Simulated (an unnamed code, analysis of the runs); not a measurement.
# Scatterers in a linear Ag chain, part 3 of 3

Which defect blocks the current most, and in which spin?

unnamed code; DFT LDA, plane waves, PAW; relaxation of a chain's period (the session's first sound run).

So far, transmission at the energy nearest the Fermi level, one spin: step 5 (transmission, 14 atoms, defect SS set into the chain) 0.466; step 8 (the open system, 14 atoms, defect CO placed at the side, bridge site) 0.218.

### 11. Transmission, 12 atoms, defect one Ag replaced by K

This step: DFT LDA, plane waves, PAW; transmission of a junction in a chain (unnamed code).

input.yaml

```yaml
crystal:
  lattice:
    - [7.5, 0.0, 0.0]
    - [0.0, 7.5, 0.0]
    - [0.0, 0.0, 31.5724161237]
  atoms:
    - { symbol: Ag, position: [0.5, 0.5, 0.0] }
    - { symbol: Ag, position: [0.5, 0.5, 0.080577763] }
    - { symbol: Ag, position: [0.5, 0.5, 0.161155527] }
    - { symbol: Ag, position: [0.5, 0.5, 0.24173329] }
    - { symbol: Ag, position: [0.5, 0.5, 0.3229074436] }
    - { symbol: Ag, position: [0.5, 0.5, 0.4035880529] }
    - { symbol: K, position: [0.5, 0.5, 0.5] }
    - { symbol: Ag, position: [0.5, 0.5, 0.5964119471] }
    - { symbol: Ag, position: [0.5, 0.5, 0.6770925564] }
    - { symbol: Ag, position: [0.5, 0.5, 0.75826671] }
    - { symbol: Ag, position: [0.5, 0.5, 0.838844473] }
    - { symbol: Ag, position: [0.5, 0.5, 0.919422237] }
kpoints:
  mp_grid: { grid: [1, 1, 4] }
scf:
  occupations: { method: fermi_dirac, width: 0.05 }
hamiltonian:
  xc: lda
output:
  transmission:
    e_range: [-2, 2]
    de: 0.035
    kmesh: [1, 1]
    reduced_basis: true
    leads: [[11, 0]]
  dos: { projected: true, e_range: [-4, 3] }
  write_potential: true
  write_density: true
  volumetric_format: npy
```

Run with:

```
dft run input.yaml --threads 4 --pin off --max-ram 8192MiB --backend cpu --events-out ev --progress --plain --runs-dir out
```

Wall time 52 s (4 threads of Arm Neoverse V2, shared host); peak memory 3 GiB; 3.1 min of CPU time.

This step gave:

```
energy at zero smearing                                      : -83514.0047 eV
transmission at the energy nearest the Fermi level, one spin : 0.4094
step of the lead's Hamiltonian                               : 93.8 meV
conductance of the junction                                  : 0.4077 G₀
```

The transmission, one spin by energy, zero at the Fermi level:

| energy (eV) | transmission, one spin |
| --- | --- |
| -2.00 | 0.00175 |
| -1.90 | 8.6e-4 |
| -1.79 | 3.6e-4 |
| -1.69 | 1.3e-4 |
| -1.58 | 9.4e-5 |
| -1.48 | 0 |
| -1.37 | 0 |
| -1.23 | 0 |
| -1.12 | 0.0772 |
| -1.02 | 0.119 |
| -0.92 | 0.164 |
| -0.81 | 0.163 |
| -0.70 | 0.151 |
| -0.60 | 0.155 |
| -0.49 | 0.181 |
| -0.39 | 0.229 |
| -0.28 | 0.293 |
| -0.18 | 0.355 |
| -0.07 | 0.396 |
| -0.01 | 0.409 |
| 0.07 | 0.412 |
| 0.17 | 0.405 |
| 0.28 | 0.393 |
| 0.38 | 0.384 |
| 0.48 | 0.383 |
| 0.59 | 0.390 |
| 0.69 | 0.405 |
| 0.80 | 0.429 |
| 0.91 | 0.459 |
| 1.01 | 0.495 |
| 1.11 | 0.535 |
| 1.22 | 0.576 |
| 1.36 | 0.634 |
| 1.47 | 0.676 |
| 1.57 | 0.718 |
| 1.68 | 0.759 |
| 1.78 | 0.800 |
| 1.89 | 0.840 |
| 1.99 | 0.880 |

Open channels of the lead, one spin against energy, zero at the Fermi level:

| energy (eV) | open channels of the lead, one spin |
| --- | --- |
| -2.000 | 3 |
| -1.790 | 3 |
| -1.615 | 1 |
| -1.405 | 0 |
| -1.195 | 1 |
| -0.985 | 1 |
| -0.810 | 1 |
| -0.600 | 1 |
| -0.390 | 1 |
| -0.215 | 1 |
| -0.005 | 1 |
| 0.205 | 1 |
| 0.415 | 1 |
| 0.590 | 1 |
| 0.800 | 1 |
| 1.010 | 1 |
| 1.185 | 1 |
| 1.395 | 1 |
| 1.605 | 1 |
| 1.815 | 1 |

Projected DOS an atom over height of the atomic layer and energy from the Fermi level. Layers: Ag Ag Ag Ag Ag Ag K Ag Ag Ag Ag Ag (hydrogen named only where alone); broadened by a Gaussian of 0.15 eV, since few k-points sample the long cell.

Ten even steps from '_' (0.0 states/eV) to '@' (9.9 states/eV), each cell a mean:
```
________________________
________________________
________________________
________________________
________________________
________________________
________________________
________________________
________________________
__....______________....
....____....__....____..
....__......__......__..
::::::::..______..::::::
::::::--..______..--::::
----..==::______::==..--
==@@==%%==..__..==%%==@@
%%**%%++%%==__==%%++%%**
**--**--%%@@__@@%%--**--
::::..::::@@__@@::::..::
::..::::__--__--__::::..
--::--..----__----..--::
--..::::==--__--==::::..
```
Columns: height of the atomic layer (Å) from 0 to 29.0 (not evenly spaced); rows upwards: energy from the Fermi level (eV) from -3.98 to 1.47.

The conductance is 0.408 G₀, with 1 channel a spin open in the lead. The lead's Hamiltonian steps by 93.8 meV, which the program calls too much for a lead. The largest term of the program's error estimate is 5 %.

### 12. Conductance and thermopower from T(E), 12 atoms

This step: Landauer integrals over the computed T(E), interpolated linearly between its energies (analysis of the runs above).

Numbers from this step:

```yaml
conductance_at_300_k_interpolated_from_t_e: 0.4075 G₀
thermopower_at_300_k: -1.964 μV/K
lorenz_number_over_l0: 0.9827
```

T(E) held rigid; rough near sharp steps of T(E). Table of conductance at 300 K by shift of the leads' level:

| shift of the leads' level (eV) | conductance at 300 K (G₀) |
| --- | --- |
| -1.30 | 0.00289 |
| -1.20 | 0.0499 |
| -1.10 | 0.0872 |
| -1.00 | 0.128 |
| -0.90 | 0.162 |
| -0.80 | 0.161 |
| -0.70 | 0.152 |
| -0.60 | 0.157 |
| -0.50 | 0.182 |
| -0.40 | 0.226 |
| -0.30 | 0.284 |
| -0.20 | 0.342 |
| -0.10 | 0.386 |
| 0.00 | 0.407 |
| 0.10 | 0.410 |
| 0.25 | 0.396 |
| 0.35 | 0.387 |
| 0.45 | 0.383 |
| 0.55 | 0.387 |
| 0.65 | 0.399 |
| 0.75 | 0.418 |
| 0.85 | 0.443 |
| 0.95 | 0.474 |
| 1.05 | 0.510 |
| 1.15 | 0.549 |
| 1.25 | 0.589 |
| 1.35 | 0.629 |
| 1.45 | 0.670 |
| 1.55 | 0.710 |
| 1.65 | 0.749 |

T(E) held rigid; rough near sharp steps of T(E). The thermopower at 300 K by shift of the leads' level:

| shift of the leads' level (eV) | thermopower at 300 K (μV/K) |
| --- | --- |
| -1.30 | -366 |
| -1.20 | -90.6 |
| -1.10 | -26.4 |
| -1.00 | -25.0 |
| -0.90 | -6.91 |
| -0.80 | 3.93 |
| -0.70 | 1.57 |
| -0.60 | -6.75 |
| -0.50 | -13.9 |
| -0.40 | -16.9 |
| -0.30 | -15.5 |
| -0.20 | -11.3 |
| -0.10 | -6.25 |
| 0.00 | -1.96 |
| 0.10 | 0.768 |
| 0.25 | 1.91 |
| 0.35 | 1.25 |
| 0.45 | -0.00478 |
| 0.55 | -1.45 |
| 0.65 | -2.81 |
| 0.75 | -3.92 |
| 0.85 | -4.72 |
| 0.95 | -5.18 |
| 1.05 | -5.35 |
| 1.15 | -5.28 |
| 1.25 | -5.05 |
| 1.35 | -4.74 |
| 1.45 | -4.41 |
| 1.55 | -4.10 |
| 1.65 | -3.83 |

The two levels move by half the bias each and T(E) is held rigid. Current from the zero-bias T(E) against bias:

| bias (V) | current from the zero-bias T(E) (μA) |
| --- | --- |
| 0.000 | 0 |
| 0.100 | 3.15 |
| 0.200 | 6.26 |
| 0.300 | 9.30 |
| 0.400 | 12.2 |
| 0.500 | 15.1 |
| 0.600 | 17.7 |
| 0.700 | 20.3 |
| 0.800 | 22.7 |
| 0.900 | 25.0 |
| 1.000 | 27.2 |
| 1.100 | 29.4 |
| 1.200 | 31.6 |
| 1.300 | 33.7 |
| 1.400 | 35.8 |
| 1.500 | 38.0 |
| 1.600 | 40.3 |
| 1.700 | 42.6 |
| 1.800 | 45.0 |
| 1.900 | 47.4 |
| 2.000 | 49.8 |

The thermopower is -1.96 μV/K. The Lorenz ratio is 0.98, where the Wiedemann-Franz law gives 1. Moving the level by up to 0.1 eV either way gives -6.2 to 0.77 μV/K.

### 13. A repeat with changed settings: output.transmission.reduced_basis = false

This step: DFT LDA, plane waves, PAW; transmission of a junction in a chain; changed: output.transmission.reduced_basis = false (unnamed code).

System of this step: linear Ag chain, SS set into the chain. The cell holds 14 atoms: 12 Ag and 2 S. Its edges and angles: a = 7.500 Å, b = 7.500 Å, c = 34.581 Å, α = 90.0°, β = 90.0°, γ = 90.0°. Regions: held atoms, 7 atoms (7 Ag); free atoms, 7 atoms (5 Ag and 2 S). Vacuum lies along a and b. The structure's axis is c.

The atoms of the transmission run (SS set into the chain) are kept and the input is varied, to see whether the result depends on it. The ELF is not written this time.

input.yaml

```yaml
crystal:
  lattice:
    - [7.5, 0.0, 0.0]
    - [0.0, 7.5, 0.0]
    - [0.0, 0.0, 34.5814161237]
  atoms:
    - { symbol: Ag, position: [0.5, 0.5, 0.0] }
    - { symbol: Ag, position: [0.5, 0.5, 0.073566527] }
    - { symbol: Ag, position: [0.5, 0.5, 0.147133054] }
    - { symbol: Ag, position: [0.5, 0.5, 0.22069958] }
    - { symbol: Ag, position: [0.496981442, 0.5, 0.2984614658] }
    - { symbol: Ag, position: [0.5211286451, 0.5, 0.376067499] }
    - { symbol: Ag, position: [0.5055661341, 0.5, 0.4534959076] }
    - { symbol: Ag, position: [0.4932613306, 0.5, 0.6240267421] }
    - { symbol: Ag, position: [0.4787916206, 0.5, 0.7013993447] }
    - { symbol: Ag, position: [0.5, 0.5, 0.77930042] }
    - { symbol: Ag, position: [0.5, 0.5, 0.852866946] }
    - { symbol: Ag, position: [0.5, 0.5, 0.926433473] }
    - { symbol: S, position: [0.5964746911, 0.5, 0.5191424271] }
    - { symbol: S, position: [0.4029330019, 0.5, 0.5583215794] }
kpoints:
  mp_grid: { grid: [1, 1, 4] }
scf:
  occupations: { method: fermi_dirac, width: 0.05 }
hamiltonian:
  xc: lda
output:
  transmission:
    e_range: [-2, 2]
    de: 0.035
    kmesh: [1, 1]
    reduced_basis: false
    leads: [[11, 0]]
  dos: { projected: true, e_range: [-4, 3] }
  write_potential: true
  write_density: true
  volumetric_format: npy
```

The job ended after 6.8 min (4 threads; peak memory 3.7 GiB; 26 min of CPU time).

Numbers from this step:

```
energy at zero smearing                                      : -91211.8765 eV
transmission at the energy nearest the Fermi level, one spin : 0.4664
step of the lead's Hamiltonian                               : 22.5 meV
conductance of the junction                                  : 0.4633 G₀
```

Table of transmission, one spin by energy, zero at the Fermi level:

| energy (eV) | transmission, one spin |
| --- | --- |
| -2.00 | 0.368 |
| -1.90 | 0.0779 |
| -1.79 | 0.0142 |
| -1.69 | 0.00189 |
| -1.58 | 9.2e-5 |
| -1.48 | 1.6e-6 |
| -1.37 | 0 |
| -1.23 | 0 |
| -1.12 | 0.00348 |
| -1.02 | 0.107 |
| -0.92 | 0.884 |
| -0.81 | 0.974 |
| -0.70 | 0.929 |
| -0.60 | 0.812 |
| -0.49 | 0.711 |
| -0.39 | 0.648 |
| -0.28 | 0.604 |
| -0.18 | 0.558 |
| -0.07 | 0.505 |
| -0.01 | 0.466 |
| 0.07 | 0.426 |
| 0.17 | 0.367 |
| 0.28 | 0.314 |
| 0.38 | 0.269 |
| 0.48 | 0.232 |
| 0.59 | 0.203 |
| 0.69 | 0.180 |
| 0.80 | 0.162 |
| 0.91 | 0.148 |
| 1.01 | 0.137 |
| 1.11 | 0.128 |
| 1.22 | 0.120 |
| 1.36 | 0.112 |
| 1.47 | 0.107 |
| 1.57 | 0.102 |
| 1.68 | 0.0966 |
| 1.78 | 0.0916 |
| 1.89 | 0.0865 |
| 1.99 | 0.0811 |

Table of open channels of the lead, one spin by energy, zero at the Fermi level:

| energy (eV) | open channels of the lead, one spin |
| --- | --- |
| -2.000 | 3 |
| -1.790 | 3 |
| -1.615 | 1 |
| -1.405 | 0 |
| -1.195 | 0 |
| -0.985 | 1 |
| -0.810 | 1 |
| -0.600 | 1 |
| -0.390 | 1 |
| -0.215 | 1 |
| -0.005 | 1 |
| 0.205 | 1 |
| 0.415 | 1 |
| 0.590 | 1 |
| 0.800 | 1 |
| 1.010 | 1 |
| 1.185 | 1 |
| 1.395 | 1 |
| 1.605 | 1 |
| 1.815 | 1 |

It took 6.8 min against 72 s for the run it varies, and the conductance is 0.463 G₀ against 0.463 G₀.

The transmission at the energy nearest the Fermi level, one spin, channels at the energy nearest the Fermi level, one spin, step of the lead's Hamiltonian and conductance of the junction stay within 0.2 % plus 0.001 of the run it varies.

### 14. Results

```json
{
  "conductance of the perfect wire": "1.000 G₀",
  "conductance, SS set into the chain": "0.463 G₀",
  "thermopower, SS set into the chain": "8.91 μV/K",
  "conductance, CO placed at the side, bridge site": "0.218 G₀",
  "thermopower, CO placed at the side, bridge site": "-0.788 μV/K",
  "conductance, one Ag replaced by K": "0.408 G₀",
  "thermopower, one Ag replaced by K": "-1.96 μV/K"
}
```

The lowest conductance comes with CO placed at the side, bridge site (0.218 G₀) and the highest with SS set into the chain (0.463 G₀). With SS set into the chain, 46 % of the conductance of that run's own lead (1.000 G₀) is left. With CO placed at the side, bridge site, 22 % of the conductance of that run's own lead (1.000 G₀) is left, so it blocks most of the current. With one Ag replaced by K, 41 % of the conductance of that run's own lead (1.000 G₀) is left. Transport is coherent and elastic here: the atoms are frozen, so scattering by vibrations plays no part. With CO placed at the side, bridge site several atoms of the wire itself moved far in the relaxation, so the changed stretch between the held leads may scatter as well as the defect. Adsorbates are named by the site where they were placed; the distances after each relaxation show where they ended. The free region is short: held atoms still bear up to 0.6 eV/Å after a relaxation, and in that cell it isn't centred on the defect. In 2 runs the program finds the step of the lead's Hamiltonian too large, so longer leads may change the transmission. The program marked the mesh across the current as unconverged: one point across may be too few, as where atoms come near their images or a face has no vacuum. The lead's cell of one atom keeps the chain straight and evenly spaced; a zigzag or dimerised form may lie lower.

[Logs are printed without paths, hosts, clocks, repeated set-up lines and the standing remarks that a program may print on its own settings, such as how far it seeks lower states.]

[Hosts, paths, dates, database ids (printed as entryN), source tags and the programs' standing remarks are cut or masked in the printed files.]
